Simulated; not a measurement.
# Na on Hf(0001): change of the work function, part 3 of 6

How does Na on the fcc site change the work function of Hf(0001) as the layer fills?

Plane-wave DFT, PBEsol, built-in PAW.

So far, work function, upper face (eV): step 2 (the clean slab) 4.38; step 3 (37 atoms, coverage 0.111 ML, cell 3x3) 3.18.

## Step 4: Adsorbate added, k-mesh 6×6×1, coverage 0.25 ML

System of this step: Na/Hf(0001). The cell holds 17 atoms: 16 Hf and 1 Na. Cell: a = 6.400 Å, b = 6.400 Å, c = 28.503 Å, α = 90.0°, β = 90.0°, γ = 60.0°. Vacuum lies along c.

Another coverage, to see how the dipoles act on each other as their distance changes.

input.yaml

```yaml
crystal:
  lattice:
    - [6.4, 0.0, 0.0]
    - [3.2, 5.5425625842, 0.0]
    - [0.0, 0.0, 28.5027885456]
  atoms:
    - { symbol: Hf, position: [0.3333333333, 0.3333333333, 0.3157585787] }
    - { symbol: Hf, position: [0.0, 0.0, 0.4045639247] }
    - { symbol: Hf, position: [0.3333333333, 0.3333333333, 0.4949859357] }
    - { symbol: Hf, position: [0.0, 0.0, 0.5766370113] }
    - { symbol: Hf, position: [0.3333333333, 0.8333333333, 0.3157585787] }
    - { symbol: Hf, position: [0.0, 0.5, 0.4045639247] }
    - { symbol: Hf, position: [0.3333333333, 0.8333333333, 0.4949859357] }
    - { symbol: Hf, position: [0.0, 0.5, 0.5766370113] }
    - { symbol: Hf, position: [0.8333333333, 0.3333333333, 0.3157585787] }
    - { symbol: Hf, position: [0.5, 0.0, 0.4045639247] }
    - { symbol: Hf, position: [0.8333333333, 0.3333333333, 0.4949859357] }
    - { symbol: Hf, position: [0.5, 0.0, 0.5766370113] }
    - { symbol: Hf, position: [0.8333333333, 0.8333333333, 0.3157585787] }
    - { symbol: Hf, position: [0.5, 0.5, 0.4045639247] }
    - { symbol: Hf, position: [0.8333333333, 0.8333333333, 0.4949859357] }
    - { symbol: Hf, position: [0.5, 0.5, 0.5766370113] }
    - { symbol: Na, position: [0.1666666667, 0.1666666667, 0.6842414213] }
kpoints:
  mp_grid: { grid: [6, 6, 1] }
hamiltonian:
  xc: pbesol
scf:
  occupations: { method: fermi_dirac, width: 0.1 }
  convergence: { dr2_threshold: 1.0e-08 }
efield:
  axis: 3
  dipole_correction: true
  ramp_position: 0.97
  ramp_width: 0.06
relax:
  f_tol: 0.02
  max_steps: 60
  constraints: [{ sites: [0, 1, 4, 5, 8, 9, 12, 13] }]
output:
  bader: true
  dos: { projected: true, e_range: [-8, 4] }
  write_potential: true
  write_density: true
  volumetric_format: npy
  elf: true
```

Launch:

```
$ dft run input.yaml --threads 4 --pin off --max-ram 12288MiB --backend cpu --events-out ev --progress --plain --runs-dir out
```

Numbers of over 12 decimals in the logs are rounded to 6 here.

What it wrote:

```text
[...]
Crystal: 17 atoms, lattice volume = 1011.062 Å³
Basis set: ecut = 420 eV, 19859 PW (Γ), exchange–correlation on 90×90×384 points (8 copies of the dense FFT grid, shifted against one another)
Bands: 255, of which v1, the nominal top of the filled ones, is band 213 counted from 1 (212 counted from 0)
Symmetry: 6 space group operations
[...]
k-points: 7 of 36 (time reversal used)
[...]
SCF iter   1: F=—  HF=-251036.767656 eV  |F-HF|=—  |Δ(HF+E_count)|=         —  Δρ=6.80e-3  dr2=1.00e1  ethr=1.77e-3  p=0.512 e·Å  D=9.17e-2 V/Å  ΔV_dip=-2.61 eV  dr2_dipole=1.73e-3  V_vac-E_F(+/−)=1.96/4.57 eV  ⟨swp⟩=5.7  Hψ=5642  notcnv=0  defer=13
[...]
SCF iter  11: F=-251036.456590 eV  HF=-251036.456590 eV  |F-HF|=4.25e-9  |Δ(HF+E_count)|=   3.04e-8  Δρ=4.53e-7  dr2=5.57e-9  ethr=1.00e-12  p=0.474 e·Å  D=8.49e-2 V/Å  ΔV_dip=-2.42 eV  dr2_dipole=1.17e-10  V_vac-E_F(+/−)=2.03/4.45 eV  ⟨swp⟩=12.1  Hψ=25475  notcnv=0
SCF 1 converged in 11 iterations: F = -251036.456590 eV  dr2 = 5.57e-9
[...]
relax step   1: F+E_penalty+E_count = -251036.45659024 eV  Δ(F+E_penalty+E_count) = +0.000e0 eV  max|allowed force component| = 4.022e-1 eV/Å  Δτ_max = 0.0000 Å  (11 SCF iters, accepted)
[...]
SCF iter  10: F=-251036.472444 eV  HF=-251036.472444 eV  |F-HF|=1.94e-8  |Δ(HF+E_count)|=   4.18e-8  Δρ=6.72e-7  dr2=5.45e-9  ethr=2.35e-12  p=0.455 e·Å  D=8.14e-2 V/Å  ΔV_dip=-2.32 eV  dr2_dipole=1.16e-11  V_vac-E_F(+/−)=2.13/4.45 eV  ⟨swp⟩=18.3  Hψ=17364  notcnv=0
SCF 2 converged in 10 iterations: F = -251036.472444 eV  dr2 = 5.45e-9
relax step   2: F+E_penalty+E_count = -251036.47244424 eV  Δ(F+E_penalty+E_count) = -1.585e-2 eV  max|allowed force component| = 4.504e-1 eV/Å  Δτ_max = 0.1422 Å  (10 SCF iters, accepted)
SCF iter   1: F=—  HF=-251036.530483 eV  |F-HF|=—  |Δ(HF+E_count)|=         —  Δρ=1.32e-3  dr2=2.23e-1  ethr=6.87e-4  p=0.455 e·Å  D=8.14e-2 V/Å  ΔV_dip=-2.32 eV  dr2_dipole=4.56e-2  V_vac-E_F(+/−)=2.14/4.46 eV  ⟨swp⟩=4.0  Hψ=2924  notcnv=0  defer=25
[...]
SCF iter  10: F=-251036.521981 eV  HF=-251036.521981 eV  |F-HF|=1.25e-9  |Δ(HF+E_count)|=   1.35e-8  Δρ=2.89e-7  dr2=3.32e-9  ethr=2.35e-12  p=0.439 e·Å  D=7.86e-2 V/Å  ΔV_dip=-2.24 eV  dr2_dipole=2.60e-10  V_vac-E_F(+/−)=2.21/4.45 eV  ⟨swp⟩=10.0  Hψ=12863  notcnv=0
SCF 3 converged in 10 iterations: F = -251036.521981 eV  dr2 = 3.32e-9
relax step   3: F+E_penalty+E_count = -251036.52198110 eV  Δ(F+E_penalty+E_count) = -4.954e-2 eV  max|allowed force component| = 9.340e-2 eV/Å  Δτ_max = 0.1245 Å  (10 SCF iters, accepted)
SCF iter   1: F=—  HF=-251036.524883 eV  |F-HF|=—  |Δ(HF+E_count)|=         —  Δρ=3.45e-4  dr2=3.00e-2  ethr=6.74e-5  p=0.439 e·Å  D=7.86e-2 V/Å  ΔV_dip=-2.24 eV  dr2_dipole=1.13e-2  V_vac-E_F(+/−)=2.22/4.46 eV  ⟨swp⟩=3.0  Hψ=2618  notcnv=0  defer=19
[...]
SCF iter   8: F=-251036.524522 eV  HF=-251036.524522 eV  |F-HF|=4.95e-10  |Δ(HF+E_count)|=   1.35e-8  Δρ=2.98e-7  dr2=2.01e-9  ethr=2.35e-12  p=0.430 e·Å  D=7.69e-2 V/Å  ΔV_dip=-2.19 eV  dr2_dipole=1.69e-10  V_vac-E_F(+/−)=2.26/4.45 eV  ⟨swp⟩=18.9  Hψ=16913  notcnv=0
SCF 4 converged in 8 iterations: F = -251036.524522 eV  dr2 = 2.01e-9
relax step   4: F+E_penalty+E_count = -251036.52452223 eV  Δ(F+E_penalty+E_count) = -2.541e-3 eV  max|allowed force component| = 1.276e-2 eV/Å  Δτ_max = 0.0520 Å  (8 SCF iters, accepted)
[...]
SCF converged after 8 iterations
Free energy (F): -251036.524522 eV
[...]
Internal energy: -251035.776987 eV  (E = F + TS)
E sigma→0 (E₀):  -251036.150754 eV
Entropy (-TS):   -0.747535 eV (-43.973 meV/atom)
Fermi energy:    5.064710 eV
Dipole field:    D = 0.076894 V/Å  (p = 0.429646 e·Å, saw-weighted, corrected)
Work function:   Φ+ = 2.2612 eV   Φ− = 4.4529 eV
[...]
--- Forces (eV/Å), atoms counted from 1 ---
  atom   1  Hf    -0.00745919    -0.00430657     0.86110476
  atom   2  Hf     0.01716160     0.00990825    -0.86116103
  atom   3  Hf    -0.00125002    -0.00072170    -0.00482991
  atom   4  Hf     0.00766990     0.00442822    -0.00281631
  atom   5  Hf    -0.00000000     0.00861314     0.86110476
  atom   6  Hf    -0.00000000    -0.01981651    -0.86116103
  atom   7  Hf     0.00000000     0.00144340    -0.00482991
  atom   8  Hf     0.00000000    -0.00885644    -0.00281631
  atom   9  Hf     0.00745919    -0.00430657     0.86110476
  atom  10  Hf    -0.01716160     0.00990825    -0.86116103
  atom  11  Hf     0.00125002    -0.00072170    -0.00482991
  atom  12  Hf    -0.00766990     0.00442822    -0.00281631
  atom  13  Hf    -0.00000000     0.00000000     0.84507756
  atom  14  Hf     0.00000000    -0.00000000    -0.84364309
  atom  15  Hf     0.00000000     0.00000000     0.00011261
  atom  16  Hf    -0.00000000    -0.00000000     0.00880993
  atom  17  Na     0.00000000    -0.00000000     0.01276408
  max |Σ_I F_I| component: 1.36e-5 eV/Å
--- Band table (eV; the first three rows and the last of 7) ---
  k-point 0: bands = [... 209 lower, 5.1921, 5.4784, 5.5532, 5.5797, 5.5797, 5.8105, 6.0781, 6.0781, ... 38 higher]
  k-point 1: bands = [... 209 lower, 5.1577, 5.2709, 5.3863, 5.4238, 5.4288, 5.6352, 5.7926, 5.7940, ... 38 higher]
  k-point 2: bands = [... 209 lower, 4.8698, 4.9203, 5.0497, 5.0507, 5.0924, 5.2110, 5.4063, 5.4293, ... 38 higher]
  k-point 6: bands = [... 209 lower, 4.6146, 4.6228, 4.6463, 4.6565, 4.6643, 5.0312, 5.0718, 5.2113, ... 38 higher]
--- Relaxed structure (4 steps of the walk, 4 accepted, 0 SCFs on fresh bases) ---
  F+E_penalty+E_count = -251036.52452223 eV   max|allowed force component| = 1.276e-2 eV/Å
  atoms:
    - { symbol: Hf, position: [0.333333, 0.333333, 0.315759] }
    - { symbol: Hf, position: [2.66671216701714e-17, 2.66671216701714e-17, 0.404564] }
    - { symbol: Hf, position: [0.334060, 0.334060, 0.494799] }
    - { symbol: Hf, position: [-0.00115361, -0.00115361, 0.576639] }
    - { symbol: Hf, position: [0.333333, 0.833333, 0.315759] }
    - { symbol: Hf, position: [5.551115123125783e-17, 0.5, 0.404564] }
    - { symbol: Hf, position: [0.334060, 0.831880, 0.494799] }
    - { symbol: Hf, position: [-0.00115361, 0.502307, 0.576639] }
    - { symbol: Hf, position: [0.833333, 0.333333, 0.315759] }
    - { symbol: Hf, position: [0.5, 2.66671216701714e-17, 0.404564] }
    - { symbol: Hf, position: [0.831880, 0.334060, 0.494799] }
    - { symbol: Hf, position: [0.502307, -0.00115361, 0.576639] }
    - { symbol: Hf, position: [0.833333, 0.833333, 0.315759] }
    - { symbol: Hf, position: [0.5, 0.5, 0.404564] }
    - { symbol: Hf, position: [0.833333, 0.833333, 0.493547] }
    - { symbol: Hf, position: [0.5, 0.5, 0.578818] }
    - { symbol: Na, position: [0.166667, 0.166667, 0.675965] }
--- Bader charges: 17 sites ---
  site symbol  charge [e]  shift [e]
     0     Hf     -0.0583     0.0000
     1     Hf      0.0532     0.0000
     2     Hf      0.0973     0.0000
     3     Hf     -0.2886     0.0001
     4     Hf     -0.0583     0.0000
     5     Hf      0.0532     0.0000
     6     Hf      0.0973     0.0000
     7     Hf     -0.2886     0.0001
     8     Hf     -0.0583     0.0000
     9     Hf      0.0532     0.0000
    10     Hf      0.0974     0.0000
    11     Hf     -0.2886     0.0001
    12     Hf     -0.0579     0.0000
    13     Hf      0.0564     0.0000
    14     Hf      0.0707     0.0000
    15     Hf     -0.1326     0.0000
    16     Na      0.6527     0.0004
  estimated error of the sums over rays = 8.0e-4 e
```

Elapsed: 5.2 min, on 4 threads of Arm Neoverse V2, shared host; peak memory 5.6 GiB; 21 min of CPU time.

The steps of the relaxation:

| step | energy less that of the first step (eV) | largest force component (eV/Å) |
| --- | --- | --- |
| 1 | 0.0000 | 0.4022 |
| 2 | -0.0159 | 0.4504 |
| 3 | -0.0654 | 0.0934 |
| 4 | -0.0679 | 0.0128 |

The run keeps the 6 symmetry operations that it works with, so distortions that break them were not tested.

The atoms that moved most (Å):

| atom | dx | dy | dz | length |
| --- | --- | --- | --- | --- |
| Na17 | 0.000 | 0.000 | -0.236 | 0.236 |
| Hf16 | 0.000 | 0.000 | 0.062 | 0.062 |
| Hf15 | 0.000 | 0.000 | -0.041 | 0.041 |
| Hf8 | 0.000 | 0.013 | 0.000 | 0.013 |
| Hf12 | 0.011 | -0.006 | 0.000 | 0.013 |
| Hf4 | -0.011 | -0.006 | 0.000 | 0.013 |
| Hf7 | 0.000 | -0.008 | -0.005 | 0.010 |
| Hf3 | 0.007 | 0.004 | -0.005 | 0.010 |

This step gave:

| Quantity | Value |
| --- | --- |
| energy at zero smearing | -251036.1508 eV |
| work function, upper face | 2.261 eV |
| work function, lower face | 4.453 eV |
| dipole along the normal | 0.4296 e·Å |
| step between the vacuum levels | -2.192 eV |

Running mean over 2.5312 Å of the planar mean; the ramp of the sawtooth is left out. Electron's electrostatic potential energy less the Fermi level against z:

z (Å), electron's electrostatic potential energy less the Fermi level (eV) and a bar from the least value:
```
      3.5       4.45 ##############################
      4.0       4.45 ##############################
      4.5       4.44 ##############################
      5.0       4.43 ##############################
      5.5       4.37 ##############################
      6.0       4.20 #############################
      6.5       3.73 ############################
      7.0       2.40 #########################
      7.5      -0.47 ##################
      8.0      -3.95 ##########
      8.5      -6.50 ####
      9.0      -7.30 ##
      9.5      -7.30 ##
     10.0      -7.18 ##
     10.5      -7.12 ###
     11.0      -7.12 ###
     11.5      -7.14 ###
     12.0      -7.11 ###
     12.5      -7.04 ###
     13.0      -7.02 ###
     13.5      -7.08 ###
     14.0      -7.23 ##
     14.5      -7.63 #
     15.0      -8.14 
     15.5      -8.20 
     16.0      -7.82 #
     16.5      -7.31 ##
     17.0      -6.28 #####
     17.5      -3.81 ##########
     18.0      -0.99 #################
     18.5       0.96 ######################
     19.0       1.61 #######################
     19.5       1.60 #######################
     20.0       1.51 #######################
     20.5       1.73 ########################
     21.0       2.07 ########################
     21.5       2.19 #########################
     22.0       2.23 #########################
     22.5       2.25 #########################
     23.0       2.26 #########################
     23.5       2.26 #########################
     24.0       2.26 #########################
     24.5       2.26 #########################
     25.0       2.26 #########################
```

The density of states has structure finer than the step of the table below, so its rows give means over 0.5 eV, whole bins alone (the curve runs from -8 to 1.98 eV). Peaks (eV: height): -1.17: 38.4, -0.87: 45.8, -0.78: 51.7, -0.45: 43.4, 1.02: 47.5, 1.08: 55.6, 1.65: 37.6.

Density of states against energy, zero at the Fermi level; means over each step:

| energy (eV) | density of states (states/eV a cell) |
| --- | --- |
| -7.5 | 0 |
| -7.0 | 0.246 |
| -6.5 | 1.03 |
| -6.0 | 1.37 |
| -5.5 | 2.53 |
| -5.0 | 2.11 |
| -4.5 | 4.36 |
| -4.0 | 5.38 |
| -3.5 | 8.08 |
| -3.0 | 11.1 |
| -2.5 | 15.5 |
| -2.0 | 10.1 |
| -1.5 | 13.5 |
| -1.0 | 29.1 |
| -0.5 | 15.2 |
| 0.0 | 20.3 |
| 0.5 | 24.1 |
| 1.0 | 30.0 |
| 1.5 | 20.0 |

Projected DOS per atom over height of the atomic layer and energy from the Fermi level. Layers: Hf4 Hf4 Hf4 Hf4 Na from below.

Values in states/eV, 22 rows by 5 columns, each cell a mean:
```
1.16 1.27 1.45 1.40 0.95
0.97 1.23 1.55 1.61 0.52
1.72 1.41 1.37 1.70 0.50
1.96 1.17 1.03 1.42 0.11
1.96 0.99 0.87 1.46 0.19
1.20 0.71 0.55 0.94 0.14
1.62 1.84 1.71 1.91 0.85
0.94 0.83 1.00 1.22 0.13
0.49 0.60 0.60 0.47 0.02
0.75 0.95 1.00 0.73 0.02
0.67 0.74 0.81 0.77 0.04
0.54 0.80 0.87 0.59 0.04
0.38 0.54 0.58 0.41 0.04
0.21 0.16 0.15 0.20 0.03
0.25 0.27 0.27 0.25 0.02
0.13 0.13 0.13 0.13 0.01
0.14 0.17 0.17 0.14 0.01
0.06 0.11 0.11 0.07 0.00
0.03 0.09 0.10 0.04 0.00
0.02 0.04 0.05 0.02 0.00
0.00 0.00 0.00 0.00 0.00
0.00 0.00 0.00 0.00 0.00
```
Columns: height of the atomic layer (Å) from 9 to 19.3 (not evenly spaced); rows upwards: energy from the Fermi level (eV) from -7.96 to 1.95.

Electrostatic potential energy in the ca plane at fractional y = 0.000, with atoms of Hf within 0.2 Å of it. With pseudopotentials it is smooth inside the atoms' cores, unlike the true potential.

Ten even steps from '0' (-35 eV) to '9' (9 eV), each cell a mean:
```
98510004799999973000168999999999999999999999
98741136898888886211479999999999999999999999
89876678887767888666789999999999999999999999
89998889987556899888999999999999999999999999
89988889987556899888999999999999999999999999
89876678888767888656789999999999999999999999
98741136898888885201479999999999999999999999
98500004799999973000168999999999999999999999
98500103799999972010158999999999999999999999
98620015899999984000268999999999999999999999
88864357898778887534689999889999999999999999
89987788987667888878899998888999999999999999
89998899987556899988999998888999999999999999
89987788987667888878899998888999999999999999
88863357898778887534689999889999999999999999
98620015899999984000268999999999999999999999
98500103799999972010158999999999999999999999
```
Columns run along c (16.0 Å, from fractional 0.35 to 0.91 of the cell; values clipped at the 3rd and 97th percentile), rows up along a (6.4 Å). Atoms in or near the plane, at fractional coordinates: Hf at (0.40, 0.00), Hf at (0.58, 0.00), Hf at (0.40, 0.50), Hf at (0.58, 0.50).

Valence density in the ca plane at fractional y = 0.000, with atoms of Hf within 0.2 Å of it. It is the smooth field of the valence electrons, not physical close to the nuclei.

Ten steps, logarithmic in the rise over the least value, from '0' (0 e/Å³) to '9' (30 e/Å³), each cell a mean:
```
11368974111111114898620000000000000000000000
11146642111111112565310000000000000000000000
11112211111111111222100000000000000000000000
11011110011222111111000000000000000000000000
11011110011222111111000000000000000000000000
11112211111111111222100000000000000000000000
11146642111111112566310000000000000000000000
11368974111111114898620000000000000000000000
11379984111111115899620000000000000000000000
11257863111111113687410000000000000000000000
11124431111111111343200000000000000000000000
11111111011221111111000000000000000000000000
11011100011222111110000000000000000000000000
11111111011221111111100000000000000000000000
11124431111111111343210000000000000000000000
11257863111111113687410000000000000000000000
11379984111111115899620000000000000000000000
```
Columns run along c (16.0 Å, from fractional 0.35 to 0.91 of the cell), rows up along a (6.4 Å). Atoms in or near the plane, at fractional coordinates: Hf at (0.40, 0.00), Hf at (0.58, 0.00), Hf at (0.40, 0.50), Hf at (0.58, 0.50).

ELF in the ca plane at fractional y = 0.000, with atoms of Hf within 0.2 Å of it. It is the smooth field of the valence electrons, not physical close to the nuclei.

Values, 9 rows by 16 columns, each cell a mean:
```
0.34 0.66 0.51 0.38 0.47 0.36 0.70 0.48 0.18 0.24 0.15 0.06 0.01 0.00 0.00 0.00
0.28 0.25 0.25 0.23 0.22 0.26 0.26 0.23 0.33 0.21 0.09 0.03 0.01 0.00 0.00 0.00
0.29 0.26 0.29 0.23 0.25 0.27 0.27 0.26 0.37 0.21 0.08 0.02 0.00 0.00 0.00 0.00
0.31 0.56 0.43 0.33 0.35 0.32 0.60 0.40 0.20 0.23 0.13 0.05 0.01 0.00 0.00 0.00
0.39 0.77 0.63 0.45 0.67 0.43 0.79 0.59 0.20 0.21 0.13 0.11 0.03 0.00 0.00 0.00
0.29 0.40 0.32 0.28 0.24 0.28 0.42 0.29 0.29 0.05 0.03 0.12 0.06 0.01 0.00 0.00
0.30 0.29 0.33 0.23 0.27 0.27 0.30 0.33 0.35 0.09 0.03 0.10 0.08 0.01 0.00 0.00
0.28 0.30 0.26 0.26 0.20 0.26 0.32 0.25 0.31 0.04 0.02 0.11 0.07 0.01 0.00 0.00
0.37 0.74 0.59 0.43 0.61 0.41 0.76 0.55 0.22 0.17 0.11 0.12 0.04 0.00 0.00 0.00
```
Columns run along c (16.0 Å, from fractional 0.35 to 0.91 of the cell), rows up along a (6.4 Å). Atoms in or near the plane, at fractional coordinates: Hf at (0.40, 0.00), Hf at (0.58, 0.00), Hf at (0.40, 0.50), Hf at (0.58, 0.50).

The relaxation took 4 steps and lowered the energy by 0.068 eV; the largest force on the free atoms ends at 0.013 eV/Å.

By hand: a sheet of dipoles makes a step −p/(ε₀A) in the electron's potential. With e/ε₀ = 180.95 V·Å, p = 0.4296 e·Å and A = 35.47 Å², that is −180.95 × (0.4296) / 35.47 = -2.192 eV, and the two vacuum levels of the run differ by -2.192 eV.

The covered face has 2.26 eV, -2.12 eV against the clean one; the bare back face has moved by +0.00 eV, a measure of how thin the slab is.

## Step 5: Work function against coverage

This step: plane-wave DFT, PBEsol, built-in PAW; work function against coverage.

The runs are now put side by side.

Numbers from this step:

```yaml
work_function_of_the_clean_face: 4.380 eV
largest_change_of_the_work_function: -2.119 eV
```

The work function of the covered face by coverage:

| coverage (adsorbates/nm²) | work function of the covered face (eV) |
| --- | --- |
| 0.00 | 4.38 |
| 1.25 | 3.18 |
| 2.82 | 2.26 |

The dipole per adsorbate comes from the change of the cell's dipole. Coverage, by row:

| coverage (1/nm²) | coverage (ML) | work function (eV) | change (eV) | dipole per adsorbate, positive end outwards (debye) | mean height of the added atoms over the highest substrate atom (Å) |
| --- | --- | --- | --- | --- | --- |
| 1.253 | 0.1111 | 3.18 | -1.2 | 2.547 | 2.833 |
| 2.819 | 0.25 | 2.261 | -2.119 | 1.995 | 2.769 |

(Continued in part 4 of 6.)

[Logs are printed without paths, hosts, clocks, repeated set-up lines and the standing remarks that a program may print on its own settings, such as how far it seeks lower states.]

[Hosts, paths, dates, database ids (printed as entryN), source tags and the programs' standing remarks are cut or masked in the printed files.]

[Maps of the electrostatic potential energy from the program leave out the sawtooth potential of an applied field or a dipole correction, so their vacuum need not be flat; planar profiles and work functions include it.]

[The density of states shown here was stored with 400 of the rows of the run's finer table, so its peaks can read low, often by over a quarter, or be missed, and its means over a window can be off by a tenth or more.]
